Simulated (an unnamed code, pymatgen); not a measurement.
# MgFe₂Sn₂: calculated diffraction lines

```cif
data_sample
_cell_length_a 3.78399
_cell_length_b 3.78399
_cell_length_c 12.83991
_cell_angle_alpha 90.0000
_cell_angle_beta 90.0000
_cell_angle_gamma 90.0000
_space_group_name_H-M_alt 'I4/mmm'
_space_group_IT_number 139
loop_
_space_group_symop_operation_xyz
  'x,y,z'
  '-x,-y,-z'
  '-y,x,z'
  'y,-x,-z'
  '-x,-y,z'
  'x,y,-z'
  'y,-x,z'
  '-y,x,-z'
  'x,-y,-z'
  '-x,y,z'
  '-y,-x,-z'
  'y,x,z'
  '-x,y,-z'
  'x,-y,z'
  'y,x,-z'
  '-y,-x,z'
  'x+1/2,y+1/2,z+1/2'
  '-x+1/2,-y+1/2,-z+1/2'
  '-y+1/2,x+1/2,z+1/2'
  'y+1/2,-x+1/2,-z+1/2'
  '-x+1/2,-y+1/2,z+1/2'
  'x+1/2,y+1/2,-z+1/2'
  'y+1/2,-x+1/2,z+1/2'
  '-y+1/2,x+1/2,-z+1/2'
  'x+1/2,-y+1/2,-z+1/2'
  '-x+1/2,y+1/2,z+1/2'
  '-y+1/2,-x+1/2,-z+1/2'
  'y+1/2,x+1/2,z+1/2'
  '-x+1/2,y+1/2,-z+1/2'
  'x+1/2,-y+1/2,z+1/2'
  'y+1/2,x+1/2,-z+1/2'
  '-y+1/2,-x+1/2,z+1/2'
loop_
_atom_site_label
_atom_site_type_symbol
_atom_site_fract_x
_atom_site_fract_y
_atom_site_fract_z
_atom_site_occupancy
  Sn1 Sn 0.500000 0.500000 0.11274 1
  Fe1 Fe 0.500000 0.000000 0.250000 1
  Mg1 Mg 0.000000 0.000000 0.000000 1
```

The structure is made up (other elements in a known structure type) and was relaxed with DFT (PBEsol) in that symmetry; it need not be stable.

Q: Which lines appear with Co Kα (mean) X-rays, λ = 1.79026 Å between 10° and 80°, and how strong are they (lines of intensity 1 or more; no thermal factor)?

| 2θ (°) | d (Å) | I | hkl |
| --- | --- | --- | --- |
| 16.030 | 6.4200 | 13.8 | 002 |
| 28.555 | 3.6297 | 100.0 | 101 |
| 32.384 | 3.2100 | 5.0 | 004 |
| 36.813 | 2.8349 | 49.6 | 103 |
| 39.089 | 2.6757 | 19.4 | 110 |
| 42.500 | 2.4698 | 47.7 | 112 |
| 49.453 | 2.1400 | 9.2 | 006 |
| 49.829 | 2.1249 | 55.5 | 105 |
| 51.637 | 2.0553 | 84.2 | 114 |
| 56.473 | 1.8920 | 45.9 | 200 |
| 59.106 | 1.8148 | 1.6 | 202 |
| 64.489 | 1.6777 | 20.7 | 211 |
| 66.622 | 1.6299 | 3.0 | 204 |
| 67.796 | 1.6050 | 10.3 | 008 |
| 69.334 | 1.5737 | 15.8 | 213 |
| 78.323 | 1.4174 | 9.3 | 206 |
| 78.615 | 1.4130 | 29.6 | 215 |

The strongest lines are 101 at 28.55°, 114 at 51.64° and 105 at 49.83°. These are simulated lines (pymatgen; kinematic powder X-ray diffraction, neutral independent atoms without anomalous dispersion, Lorentz-polarisation factor of an unpolarised beam without monochromator). The library's third form-factor coefficient of Sn was corrected from 2.118 to 2.78.

Intensity goes as |F|² × multiplicity × Lorentz-polarisation factor, with F = Σ f exp(−B s²) × Σ exp 2πi(hx + ky + lz) over the elements, s = sin θ/λ (f in electrons):

| hkl | s (Å⁻¹) | Sn: f·T × phase sum | Fe: f·T × phase sum | Mg: f·T × phase sum | abs F | m | LP | I |
| --- | --- | --- | --- | --- | --- | --- | --- | --- |
| 101 | 0.138 | 44.07 × (-3.04) | 22.29 × (0.00) | 9.73 × (2.00) | 114.4 | 8 | 30.1 | 100.0 |
| 204 | 0.307 | 34.38 × (-3.81) | 16.49 × (4.00) | 7.35 × (2.00) | 50.4 | 8 | 4.6 | 3.0 |
| 105 | 0.235 | 38.27 × (3.68) | 18.83 × (0.00) | 8.25 × (2.00) | 157.5 | 8 | 8.8 | 55.5 |

For 101, |F| is 40 % of what all atoms in phase would give; for 204 it is 23 %.

Q: Which lines appear with neutrons of λ = 1.1545 Å between 1° and 70°, and how strong are they (lines of intensity 1 or more; isotropic B of 0.22 Å² (Sn), 0.32 Å² (Fe) and 0.39 Å² (Mg))?

```
2θ (°)   d (Å)      I     hkl
10.317  6.4200   33.2     002
18.302  3.6297    5.3     101
20.720  3.2100    9.4     004
23.498  2.8349   27.4     103
27.033  2.4698  100.0     112
31.298  2.1400   10.0     006
31.527  2.1249   30.8     105
32.623  2.0553   65.7     114
35.529  1.8920   58.1     200
37.093  1.8148   10.7     202
40.249  1.6777    2.4     211
40.413  1.6712   23.3     116
41.483  1.6299    9.6     204
42.159  1.6050   18.4     008
43.038  1.5737   17.0     213
48.064  1.4174   17.9     206
48.224  1.4130   27.7     215
51.123  1.3378   29.4     220
51.242  1.3349    2.3     109
52.303  1.3097    5.6     222
55.738  1.2349    5.5     224
56.281  1.2239   43.5     208
56.994  1.2099    5.1     303
58.775  1.1763   46.2     312
59.823  1.1576   35.8  1 1 10
61.175  1.1344   11.7     226
61.311  1.1321    9.1     305
61.973  1.1212   40.7     314
63.906  1.0908    3.2     219
65.298  1.0700    1.9  0 0 12
66.990  1.0460    1.0     321
67.105  1.0444   18.5     316
68.350  1.0276   31.3     228
68.989  1.0193    7.4     323
```

The strongest lines are 112 at 27.03°, 114 at 32.62° and 200 at 35.53°. Calculated with pymatgen: kinematic powder neutron diffraction, constant wavelength, bound coherent scattering lengths of natural elements, Lorentz factor 1/(sin² θ cos θ), nuclear scattering alone.

Intensity goes as |F|² × multiplicity × Lorentz factor, with F = Σ b exp(−B s²) × Σ exp 2πi(hx + ky + lz) over the elements, s = sin θ/λ (b in fm):

| hkl | s (Å⁻¹) | Sn: b·T × phase sum | Fe: b·T × phase sum | Mg: b·T × phase sum | abs F | m | L | I |
| --- | --- | --- | --- | --- | --- | --- | --- | --- |
| 112 | 0.202 | 6.17 × (0.61) | 9.33 × (4.00) | 5.29 × (2.00) | 51.7 | 8 | 18.8 | 100.0 |
| 211 | 0.298 | 6.10 × (-3.04) | 9.19 × (0.00) | 5.19 × (2.00) | 8.2 | 16 | 9.0 | 2.4 |
| 002 | 0.078 | 6.22 × (0.61) | 9.43 × (-4.00) | 5.36 × (2.00) | 23.2 | 2 | 124.2 | 33.2 |

For 112, |F| is 71 % of what all atoms in phase would give; for 211 it is 11 %.

Scattering powers: Sn Z = 50, b = 6.225 fm, Fe Z = 26, b = 9.45 fm and Mg Z = 12, b = 5.375 fm.

Run times and hardware (MgFe2Sn2), all on 4 threads of Arm Neoverse V1, shared host:

| program | run | level | atoms | k-mesh | cutoff | wall time |
| --- | --- | --- | --- | --- | --- | --- |
| pymatgen | X-ray powder pattern | – | – | – | – | 1.8 s |
| pymatgen | neutron powder pattern | – | – | – | – | 1.5 s |
| unnamed code | cell relaxation | PBEsol, spin-polarised | 5 | 9×9×9 | 420 eV | 3 min |

[Logs are printed without paths, hosts, clocks, repeated set-up lines and the standing remarks that a program may print on its own settings, such as how far it seeks lower states.]

[A formula made up here can match a known compound.]
